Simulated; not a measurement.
**Quasiparticle gap of AlN (honeycomb bilayer)**

How far does one-shot GW move the PBE gap of AlN (honeycomb bilayer)?

Calculated with an electronic-structure code; PBE, then G0W0 on it, plane waves, PAW.

## (1) Set-up

The cell holds 4 atoms: 2 Al and 2 N. Its edges and angles: a = 3.133 Å, b = 3.133 Å, c = 28.700 Å, α = 90.0°, β = 90.0°, γ = 120.0°. Regions: layer 1 (AlN-hc), 2 atoms (1 Al and 1 N); layer 2 (AlN-hc), 2 atoms (1 Al and 1 N). Vacuum lies along c.

The structure was relaxed with PBE-D3(BJ). The runs that relaxed it are not among those shown. The Coulomb interaction is cut off across the vacuum.

## (2) The PBE band structure

Levels along a band path, at the cheap level, show where the edges lie and whether the meshes to come will hold them.

This step: DFT, PBE, plane waves, PAW; PAW set soft_1.

Input file input.yaml:

```yaml
crystal:
  lattice:
    - [3.1334358413, 0.0, 0.0]
    - [-1.5667179207, 2.7136350397, 0.0]
    - [0.0, 0.0, 28.7]
  atoms:
    - { symbol: Al, position: [0.3333333333, 0.6666666667, 0.4535236437] }
    - { symbol: "N", position: [0.6666666667, 0.3333333333, 0.4522957328] }
    - { symbol: Al, position: [0.6666666667, 0.3333333333, 0.5449630807] }
    - { symbol: "N", position: [0.0, 0.0, 0.5477042672] }
  periodic: [true, true, false]
kpoints:
  mp_grid: { grid: [9, 9, 1] }
  band_path:
    path:
      - [0, 0, 0]
      - [0.5, 0, 0]
      - [0.3333333333333, 0.3333333333333, 0]
      - [0, 0, 0]
    npoints: 10
hamiltonian:
  xc: pbe
  pseudopotentials: { kind: paw, paw: { folder: soft_1 } }
scf:
  occupations: { method: fermi_dirac, width: 0.02 }
  n_extra_bands: 5
output:
  eigenvalues: true
  write_density: true
  write_potential: true
  elf: true
  volumetric_format: npy
```

Launch:

```console
> dft run input.yaml --threads 4 --pin off --max-ram 17510MiB --backend cpu --events-out ev --progress --plain --runs-dir out
```

Numbers of over 12 decimals in the logs are rounded to 6 here.

The log of the run:

```text
scf.n_extra_bands = 5 over 8 filled bands (N_el = 16.0): the run solves 13 bands
Engine: dft, aarch64-unknown-linux-gnu
Pseudopotentials: kind: paw
Pseudopotential: Al, paw, valence charge 3, recommended cutoff 420 eV (normal), soft_1/Al.paw
Pseudopotential: N, paw, valence charge 5, recommended cutoff 420 eV (normal), soft_1/N.paw
Functional definition: PBE
  parameter kappa = 0.804
  parameter beta = 0.066725
  exchange = pbe_x(kappa = kappa, mu = beta*pi^2/3)
  correlation = pbe_c(beta = beta)
Crystal: 4 atoms, lattice volume = 244.036 Å³
Basis set: ecut = 420 eV, 4727 PW (Γ)
Bands: 13, of which v1, the nominal top of the filled ones, is band 8 counted from 1 (7 counted from 0)
Symmetry: 6 space group operations
Space group: P3m1 (ITA 156), of the structure as read, at distance tolerance 6.2e-5 Å
k-points: 12 of 81 (time reversal used)
Non-local potential: Al, projectors of the file, l = 0: 2, l = 1: 2, l = 2: 1
Non-local potential: N, projectors of the file, l = 0: 2, l = 1: 2, l = 2: 1
PAW form: soft (Blöchl's): semilocal exchange-correlation on the pseudo side does not see the compensation charge
PAW one-centre angular grid: Al, 110 points (default); XC on 64 Gauss nodes
PAW one-centre angular grid: N, 110 points (default); XC on 64 Gauss nodes
Initial density: superposition of atomic densities (neutral atoms: chi_scale 0, normalization atom)
Initial wavefunctions: pseudopotential atomic-orbital guess
Functional: x = pbe(κ = 0.804, μ = 0.219515), c = pbe(β = 0.066725)
SCF iter   1: F=—  HF=-1853.142205 eV  |F-HF|=—  |Δ(HF+E_count)|=         —  Δρ=8.18e-2  dr2=2.16e1  ethr=3.10e-3  ⟨swp⟩=12.4  Hψ=1672  notcnv=0
preconditioner: auto → none  [insulator: Δε(μ)=5.202 eV  Ē_g=14.147 eV  σ=0.020 eV  W_gap=1.00  n_scr=14 (ndim 8)  ℏωp=9.5 eV  f_vac=0.719  D(μ)=0.00/eV (n_scr^D=0)  ε∞_Penn≈1.5]
SCF iter   2: F=—  HF=-1848.051117 eV  |F-HF|=—  |Δ(HF+E_count)|=    5.09e0  Δρ=5.31e-2  dr2=5.38e0  ethr=3.10e-3  ⟨swp⟩=5.9  Hψ=682  notcnv=0  defer=12
SCF iter   3: F=—  HF=-1846.706156 eV  |F-HF|=—  |Δ(HF+E_count)|=    1.34e0  Δρ=1.30e-2  dr2=5.07e-1  ethr=3.10e-3  ⟨swp⟩=4.2  Hψ=487  notcnv=0  defer=12
SCF iter   4: F=—  HF=-1846.717031 eV  |F-HF|=—  |Δ(HF+E_count)|=   1.09e-2  Δρ=8.38e-3  dr2=6.67e-1  ethr=3.10e-3  ⟨swp⟩=4.7  Hψ=418  notcnv=0  defer=12
SCF iter   5: F=—  HF=-1846.620390 eV  |F-HF|=—  |Δ(HF+E_count)|=   9.66e-2  Δρ=2.43e-3  dr2=1.14e-1  ethr=3.10e-3  ⟨swp⟩=2.1  Hψ=289  notcnv=0  defer=12
SCF iter   6: F=—  HF=-1846.601084 eV  |F-HF|=—  |Δ(HF+E_count)|=   1.93e-2  Δρ=1.00e-3  dr2=1.75e-2  ethr=7.14e-4  ⟨swp⟩=3.9  Hψ=304  notcnv=0  defer=12
SCF iter   7: F=—  HF=-1846.598512 eV  |F-HF|=—  |Δ(HF+E_count)|=   2.57e-3  Δρ=4.16e-4  dr2=1.37e-3  ethr=1.09e-4  ⟨swp⟩=4.0  Hψ=418  notcnv=0  defer=12
SCF iter   8: F=—  HF=-1846.598255 eV  |F-HF|=—  |Δ(HF+E_count)|=   2.57e-4  Δρ=1.73e-4  dr2=2.42e-4  ethr=8.58e-6  ⟨swp⟩=3.2  Hψ=308  notcnv=0  defer=12
SCF iter   9: F=—  HF=-1846.598209 eV  |F-HF|=—  |Δ(HF+E_count)|=   4.66e-5  Δρ=3.89e-5  dr2=5.49e-6  ethr=1.51e-6  ⟨swp⟩=2.7  Hψ=252  notcnv=0  defer=12
SCF iter  10: F=—  HF=-1846.598214 eV  |F-HF|=—  |Δ(HF+E_count)|=   5.35e-6  Δρ=1.07e-5  dr2=1.30e-7  ethr=3.43e-8  ⟨swp⟩=2.6  Hψ=283  notcnv=0  defer=12
SCF iter  11: F=-1846.598214 eV  HF=-1846.598214 eV  |F-HF|=2.13e-8  |Δ(HF+E_count)|=   8.32e-8  Δρ=3.51e-6  dr2=3.19e-8  ethr=6.25e-10  ⟨swp⟩=13.9  Hψ=1210  notcnv=0
SCF 1 converged in 11 iterations: F = -1846.598214 eV  dr2 = 3.19e-8
  greatest PAW one-centre occupation: 0.793 electrons in one spin orbital (limit 2), on the N atom at site 1 (counted from 0), in its partial waves of l = 0
NSCF: frozen V_eff on 31 k-points
WARN: The output density's exchange-correlation potential varies sharply where the density is thin. Do not read a vacuum level from v_tot or v_xc, or from such a field of the output density. On a cell that repeats whose density bears no net charge and no dipole along the vacuum's axis use v_es (v_loc + v_h of the components); under efield.dipole_correction with no amplitude use v_es + v_field, which holds any externa [...]
SCF converged after 11 iterations
Free energy (F): -1846.598214 eV
Harris-Foulkes:  -1846.598214 eV  (|F-HF|=2.13e-8)
Internal energy: -1846.598214 eV  (E = F + TS)
E sigma→0 (E₀):  -1846.598214 eV
Fermi energy:    -3.998282 eV
--- Per-component energies (eV) ---
  E_band       = -166.769398
  E_kinetic    = 307.756211
  E_local      = -15529.551223  (includes V_loc(G=0)·N_el)
  E_nonlocal   = 90.103318
  E_hartree    = 7611.764498
  E_xc         = -195.575351
  E_vxc        = -210.431414  (∫ρ·V_xc dr)
  E_paw        = -1195.720373  (= ΣΔE_a)
  E_vpaw       = -48.177731  (= ΣTr[D̂ρ^β])
  E_aug_tail   = 0.001742  (compensation charges beyond the density's cutoff)
  E_ewald      = 7064.622965
  E_smearing   = -0.000000  (= −TS)
  E_closure    = -0.000000  (closes the sum)
  Σ components = -1846.598214   (vs F -1846.598214, Δ=0.00e0)
--- Band table (eV; the first three rows and the last of 12) ---
  k-point 0: bands = [... 4 lower, -6.7531, -6.4758, -5.9961, -5.9961, -2.6946, -0.9546 (-0.9574°), -0.2196, 0.3667, ... 1 higher]
  k-point 1: bands = [... 4 lower, -6.8578, -6.6672, -6.1877, -6.0873, -2.2065 (-2.2065°), -0.7133 (-0.7156°), 0.0368, 0.6025, ... 1 higher]
  k-point 2: bands = [... 4 lower, -7.7167, -7.1060, -6.3058, -5.8699, -1.2987 (-1.2987°), -0.1951 (-0.1955°), 0.6375, 1.0303, ... 1 higher]
  k-point 11: bands = [... 4 lower, -9.2715, -8.8077, -6.2681, -5.3487, -0.6420, 1.4498, 1.7829, 2.7757, ... 1 higher]
  ° read free of the cell's end (the report's vacuum.weakly_bound_levels)
```

The job ended after 3.3 s (4 threads of Arm Neoverse V1, shared host; peak memory 0.42 GiB).

In the SCF lines HF is the Harris–Foulkes energy and dr2 the Hartree energy of the density residual, in eV; the loop may stop once dr2 is under the threshold and the program's other checks hold. Hψ counts applications of the Hamiltonian.

This step gave:

```
filled bands                    : 8
gap                             : 2.641 eV
valence top at                  : k = (0.267, 0.267, 0.000)
conduction bottom at            : Γ
least direct gap                : 3.302 eV
cell height                     : 28.70 Å
thickness between outer atoms   : 2.738 Å
ionisation potential (top face) : 5.808 eV
electron affinity (top face)    : 3.168 eV
```

The gap is indirect, with the least direct gap 0.66 eV higher.

Electronic bands along the path, in eV, zero at the top of the highest nominally filled band; v1 is the highest filled band, c1 the lowest empty one:

```
  point     v4     v3     v2     v1    c1    c2    c3    c4
      Γ  -1.42  -1.14  -0.66  -0.66  2.64  4.38  5.12  5.70
halfway  -2.51  -1.84  -1.03  -0.44  4.27  5.22  6.06  6.49
      M  -2.21  -1.41  -1.36  -0.18  4.04  5.37  6.76  7.02
halfway  -3.13  -2.32  -1.18  -0.09  4.47  6.04  7.32  7.60
      K  -3.94  -3.47  -0.93  -0.01  4.69  6.78  7.12  8.11
halfway  -2.51  -2.16  -1.48  -0.30  4.69  5.51  6.12  6.79
      Γ  -1.42  -1.14  -0.66  -0.66  2.64  4.38  5.12  5.70
```

ELF in the ca plane at fractional y = 0.333, with atoms of N and Al within 0.2 Å of it. It is the smooth field of the valence electrons, not physical close to the nuclei.

Ten even steps from '0' (0.00) to '9' (0.84), each cell a mean:
```
00000000000000001247999973235566421000000000
00000000000000001358986885210001210000000000
00000000000000001368951796310200110000000000
00000000000000001358987985211012210000000000
00000000000000000246899973136676421000000000
00000000000000000013556531157887531000000000
00000000000000000011221111257887531000000000
00000000000000000124577641147887531000000000
```
Columns run along c (16.0 Å, from fractional 0.17 to 0.73 of the cell), rows up along a (3.1 Å). Atoms in or near the plane, at fractional coordinates: N at (0.45, 0.67), Al at (0.54, 0.67).

Valence density in the ca plane at fractional y = 0.333, with atoms of N and Al within 0.2 Å of it. It is the smooth field of the valence electrons, not physical close to the nuclei.

Ten steps, logarithmic in the rise over the least value, from '0' (0.0 e/Å³) to '9' (3.4 e/Å³), each cell a mean:
```
00000000000000000023577653334444310000000000
00000000000000000124799864333233210000000000
00000000000000000124799974332222210000000000
00000000000000000124689864333333210000000000
00000000000000000013567643334544310000000000
00000000000000000012344432235554310000000000
00000000000000000012333332245654310000000000
00000000000000000012345432235554310000000000
```
Columns run along c (16.0 Å, from fractional 0.17 to 0.73 of the cell), rows up along a (3.1 Å). Atoms in or near the plane, at fractional coordinates: N at (0.45, 0.67), Al at (0.54, 0.67).

## (3) One-shot GW

G0W0 replaces the xc potential by the self-energy, built once from these orbitals. Only a window of levels is corrected, while the sums run over the empty bands that the input names. This step takes PAW set soft_1 files.

This step: G0W0 on PBE, plane waves, PAW; PAW set soft_1.

input.yaml, the sections that differ from step 2:

```yaml
kpoints:
  mp_grid: { grid: [6, 6, 1] }
scf:
  occupations: { method: fixed }
  convergence: { dr2_threshold: 1.0e-10 }
gw:
  n_empty_bands: 359
  ecut_chi: 75.0
  qp_bands: [v2, c2]
  qp_kpoints: band_edges
  screening: { model: contour_deformation }
# crystal, hamiltonian: as in step 2
# output: removed
```

The log of the run:

```text
[...]
Crystal: 4 atoms, lattice volume = 244.036 Å³
Basis set: ecut = 420 eV, 4727 PW (Γ)
Bands: 12, of which v1, the nominal top of the filled ones, is band 8 counted from 1 (7 counted from 0)
[... 1 set-up line as in the run before ...]
[...]
k-points: 7 of 36 (time reversal used)
[...]
SCF iter   1: F=—  HF=-1853.142239 eV  |F-HF|=—  |Δ(HF+E_count)|=         —  Δρ=8.18e-2  dr2=2.17e1  ethr=3.10e-3  ⟨swp⟩=7.0  Hψ=626  notcnv=0  defer=14
[...]
SCF iter  15: F=-1846.596737 eV  HF=-1846.596737 eV  |F-HF|=4.55e-13  |Δ(HF+E_count)|=  2.64e-11  Δρ=4.29e-8  dr2=5.89e-12  ethr=1.00e-12  ⟨swp⟩=2.0  Hψ=147  notcnv=0
SCF 1 converged in 15 iterations: F = -1846.596737 eV  dr2 = 5.89e-12
[...]
NSCF: frozen V_eff on 7 k-points
G₀W₀ screening: q 1/7
[... further progress lines ...]
SCF converged after 15 iterations
Free energy (F): -1846.596737 eV
[...]
Internal energy: -1846.596737 eV  (E = F + TS)
E sigma→0 (E₀):  -1846.596737 eV
Fermi energy:    -5.347145 eV
[...]
--- Band table (eV; the first three rows and the last of 7) ---
  k-point 0: bands = [... 4 lower, -6.7518, -6.4746, -5.9941, -5.9941, -2.6938, -0.9540 (-0.9569°), -0.2193, 0.3670]
  k-point 1: bands = [... 4 lower, -7.2093, -6.9708, -6.1855, -6.0437, -1.7648 (-1.7648°), -0.4563 (-0.4577°), 0.3223, 0.8407]
  k-point 2: bands = [... 4 lower, -7.5774, -7.3620, -6.5335, -5.5466, -0.6192, -0.2560, 0.9331, 1.8747]
  k-point 6: bands = [... 4 lower, -9.2699, -8.8061, -6.2670, -5.3471, -0.6411, 1.4507, 1.7837, 2.7762]
  ° read free of the cell's end (the report's vacuum.weakly_bound_levels)
--- G₀W₀: contour deformation, 6 samples at zero and on the imaginary axis and 2 off it, 36 q-points, 359 empty bands' worth ---
  eigenvalues of the whole cell's RPA ε∞ on this k-mesh (on a slab, of 1 + 4πα/V) = 1.1649, 1.7367, 1.7367; static W/v taken at q = 0 is 0.703806
  bands read: the sum over 367 bands ends inside a degenerate multiplet in 1 slot, whose members it reads at an even weight; the widest, k=0: bands 367 to 368 (counted from 1) at 1/2 each
  gw.qp_kpoints: band_edges: 7 of 7 stored k-points solved, in 1 pass; an edge of the gap read off the rows below is read off those points alone
    ik  band        ε_KS         Σx   Σc(E_QP)       V_xc       Z   E_QP_lin       E_QP  E_QP is
     0     7     -5.9941   -22.0436     3.3702   -17.7606  0.7590    -6.9215    -6.9068  root
     0     8     -5.9941   -22.0436     3.3702   -17.7606  0.7590    -6.9215    -6.9068  root
     0     9     -2.6938    -6.2887    -2.6294    -9.7781  0.8295    -1.8253    -1.8338  root
     0    10     -0.9540    -3.7883    -1.8052    -6.2847  0.8620    -0.2569    -0.2629  root
     1     7     -6.1855   -21.9985     3.4050   -17.6486  0.7577    -7.1466    -7.1303  root
     1     8     -6.0437   -18.5790     2.8094   -14.6954  0.7591    -7.1415    -7.1179  root
     1     9     -1.7648    -5.9124    -2.5341    -9.3316  0.8286    -0.8697    -0.8797  root
     1    10     -0.4563    -4.2258    -2.0979    -7.1006  0.8476     0.3294     0.3207  root
     2     7     -6.5335   -21.9436     3.4782   -17.4660  0.7552    -7.5522    -7.5330  root
     2     8     -5.5466   -19.2499     2.8132   -15.4450  0.7583    -6.5572    -6.5383  root
     2     9     -0.6192    -5.4940    -3.1650    -9.6366  0.8152     0.3731     0.3584  root
     2    10     -0.2560    -5.9348    -3.2882   -10.2541  0.8094     0.7925     0.7750  root
     3     7     -6.6930   -21.9261     3.5128   -17.3908  0.7540    -7.7360    -7.7154  root
     3     8     -5.5176   -19.1816     2.8393   -15.3519  0.7554    -6.5274    -6.5079  root
     3     9     -1.2958    -5.8925    -3.3807   -10.2319  0.8138    -0.3248    -0.3371  root
     3    10      0.0372    -5.3523    -3.4764    -9.8611  0.8114     1.0878     1.0695  root
     4     7     -6.8106   -21.5180     3.4762   -17.0072  0.7526    -7.8673    -7.8452  root
     4     8     -5.6304   -19.1104     2.8012   -15.3016  0.7592    -6.6575    -6.6380  root
     4     9     -0.6400    -4.8960    -2.6796    -8.4729  0.8255     0.2699     0.2573  root
     4    10      0.1719    -6.2750    -3.1685   -10.5094  0.8057     1.2579     1.2376  root
     5     7     -6.7701   -19.0917     3.0073   -14.9816  0.7535    -7.9004    -7.8728  root
     5     8     -5.3804   -19.5835     2.8588   -15.7651  0.7564    -6.3575    -6.3399  root
     5     9     -0.6455    -6.0875    -3.4645   -10.5659  0.8056     0.3839     0.3684  root
     5    10      0.5085    -5.1713    -3.3928    -9.5788  0.8040     1.5424     1.5231  root
     6     7     -6.2670   -19.6152     2.8695   -15.7219  0.7606    -7.3097    -7.2907  root
     6     8     -5.3471   -19.5987     2.9290   -15.7024  0.7535    -6.3329    -6.3144  root
     6     9     -0.6411    -5.5649    -3.6214   -10.1597  0.8054     0.3468     0.3322  root
     6    10      1.4507    -5.1728    -3.7559    -9.9545  0.8001     2.4981     2.4764  root
```

Wall time 1.7 min (4 threads); peak memory 2.7 GiB.

Numbers from this step:

| Quantity | Value |
| --- | --- |
| bands summed | 367 |
| plane waves in the screening matrix | 353 |
| q-points in the mesh | 36 |
| G0W0 gap on the mesh | 4.481 eV |
| k of the valence top | 0.3333, 0.3333, 0 |
| k of the conduction bottom | 0, 0, 0 |
| starting gap on the mesh | 2.653 eV |
| Z at the valence top | 0.7535 |
| Z at the conduction bottom | 0.8295 |
| least direct G0W0 gap on the computed points | 5.073 eV |

The gap on the mesh goes from 2.65 eV to 4.48 eV, a correction of +1.83 eV. Between the two edge states, bare exchange in place of the xc potential would open the gap by 7.39 eV, and correlation takes back 5.56 eV.

Limits: finite bands, cutoff and mesh; coarse mesh for a sheet. v1 is the top filled band, c1 the lowest empty one. Levels before and after the correction, in eV, zero at the valence-band top of each column:

```
           conduction bottom  valence top
Kohn-Sham               2.65         0.00
     G0W0               4.48         0.00
```

```
                        level  occupation  energy (eV)
Kohn-Sham             Γ v2-v1           2       -0.647
Kohn-Sham                Γ c1           0        2.653
Kohn-Sham                Γ c2           0        4.393
Kohn-Sham  (0.333 0.333 0) v2           2       -0.920
Kohn-Sham  (0.333 0.333 0) v1           2        0.000
Kohn-Sham  (0.333 0.333 0) c1           0        4.706
Kohn-Sham  (0.333 0.333 0) c2           0        6.798
     G0W0             Γ v2-v1           2       -0.592
     G0W0                Γ c1           0        4.481
     G0W0                Γ c2           0        6.052
     G0W0  (0.333 0.333 0) v2           2       -0.976
     G0W0  (0.333 0.333 0) v1           2        0.000
     G0W0  (0.333 0.333 0) c1           0        6.647
     G0W0  (0.333 0.333 0) c2           0        8.791
```

The parts of the quasiparticle energy at the two band edges (eV; QP = start + Σx + Σc − Vxc):

```
 run               edge  start      Σx     Σc     Vxc     Z     QP
G0W0        valence top  -5.35  -19.60   2.93  -15.70  0.75  -6.31
G0W0  conduction bottom  -2.69   -6.29  -2.63   -9.78  0.83  -1.83
```

The mesh misses an edge: the PBE gap is 2.65 eV on it and 2.64 eV over path and its own mesh together. Taking the shift of +1.83 eV as rigid gives 4.47 eV for the zone.

## (4) Summary of results

| Item | Value |
| --- | --- |
| PBE gap | 2.64 eV, indirect |
| G0W0 gap on the mesh | 4.48 eV, from k = (0.333, 0.333, 0.000) to k = Γ |
| G0W0 gap over the zone (rigid shift) | 4.47 eV |
| GW settings | 6×6×1 mesh, 359 empty bands, screening to 75 eV, PAW set soft_1 files |
| known limits | not at the basis limit; coarse mesh for a sheet |

In words: G0W0 changes the gap by +1.83 eV, from 2.65 eV to 4.48 eV on the mesh: the valence edge shifts by −0.97 eV and the conduction edge by +0.86 eV on the run's own scale; in a sheet such absolute shifts are far from their band limit. Z is 0.75 and 0.83 at the edges, as usual for well-defined quasiparticles. The GW step took 1.7 min, about 30 times the 3.3 s of the PBE step. The run is at finite bands, cutoff and mesh; with a second rung (153 bands and 41 eV gave 4.25 eV, 367 bands and 75 eV 4.48 eV), a line in one over the bands estimates the limit at 4.64 eV on this mesh. The mesh in the plane is coarse for a sheet; gap and any exciton binding can still move on denser ones.

[Paths, hosts, dates, memory and timing lines, banners, echoed tables and standing remarks are left out of the program output.]

[Logs are printed without paths, hosts, clocks, repeated set-up lines and the standing remarks that a program may print on its own settings, such as how far it seeks lower states.]

[Runs of the session that timed out or met a known fault of the program may be left out.]

[Cells called generated may have been cut or substituted from an entry of the Crystallography Open Database or the Materials Project.]

[Hosts, paths, dates, database ids (printed as entryN), source tags and the programs' standing remarks are cut or masked in the printed files.]
